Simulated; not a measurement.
# Calculated records

**Stack of 1T-PtSe2 under 1T-ZnBr2, upper layer turned by 180° in a perpendicular field**

The cell holds 6 atoms: 2 Se, 1 Pt, 2 Br and 1 Zn. Its edges and angles: a = 3.726 Å, b = 3.726 Å, c = 26.696 Å, α = 90.0°, β = 90.0°, γ = 120.0°. Regions: layer 1: 1T-PtSe2, 3 atoms (2 Se and 1 Pt); layer 2: 1T-ZnBr2, 3 atoms (2 Br and 1 Zn). Vacuum lies along c.

```xyz
6
Lattice="3.7262 0.0000 0.0000 -1.8631 3.2270 0.0000 0.0000 0.0000 26.6956" Properties=species:S:1:pos:R:3
Se    1.8631    1.0757    9.0000
Pt    0.0000    0.0000   10.3162
Se    0.0000    2.1513   11.6207
Br    1.8631    1.0757   14.7042
Zn    0.0000    2.1513   16.1970
Br    0.0000    0.0000   17.6956
```

- method: plane-wave DFT, PBE-D3(BJ), built-in PAW (and 1 further level or step)
- program: unnamed code
- settings of one run: cutoff 420 eV, 18×18×1 k-mesh, smearing width 0.02585 eV, 2 layers, stack of 1T-PtSe2 under 1T-ZnBr2, upper layer turned by 180°, PAW set soft 2
- cost: 4 runs, 7.2 min in all on 4 threads of Intel Xeon at 2.50GHz (Skylake/Cascade Lake), shared host (the runs of this entry)
- notes: The program’s warnings: xc potential rough in thin density. Semilocal functionals give gaps that are too small, and excitons are not included. Spin-orbit coupling is left out, which matters for the bands of elements this heavy.
- gap without field: 1.40 eV
- ionisation energy, upper face: 5.46 eV
- electron affinity, upper face: 4.05 eV
- step between the vacuum levels: -0.219 eV
- equivalent conductor thickness, atoms held: 9.54 Å

The induced dipole equals that of a perfect conductor 9.54 Å thick, while the outer atoms lie 8.70 Å apart; an out-of-plane ε follows only once a thickness t is chosen, by 1 − 1/ε = 9.54 Å / t. The two faces differ: the vacuum level above lies 0.22 eV lower than the one below.

[Logs are printed without paths, hosts, clocks, repeated set-up lines and the standing remarks that a program may print on its own settings, such as how far it seeks lower states.]

[Hosts, paths, dates, database ids (printed as entryN), source tags and the programs' standing remarks are cut or masked in the printed files.]

[Maps of the electrostatic potential energy from the program leave out the sawtooth potential of an applied field or a dipole correction, so their vacuum need not be flat; planar profiles and work functions include it.]
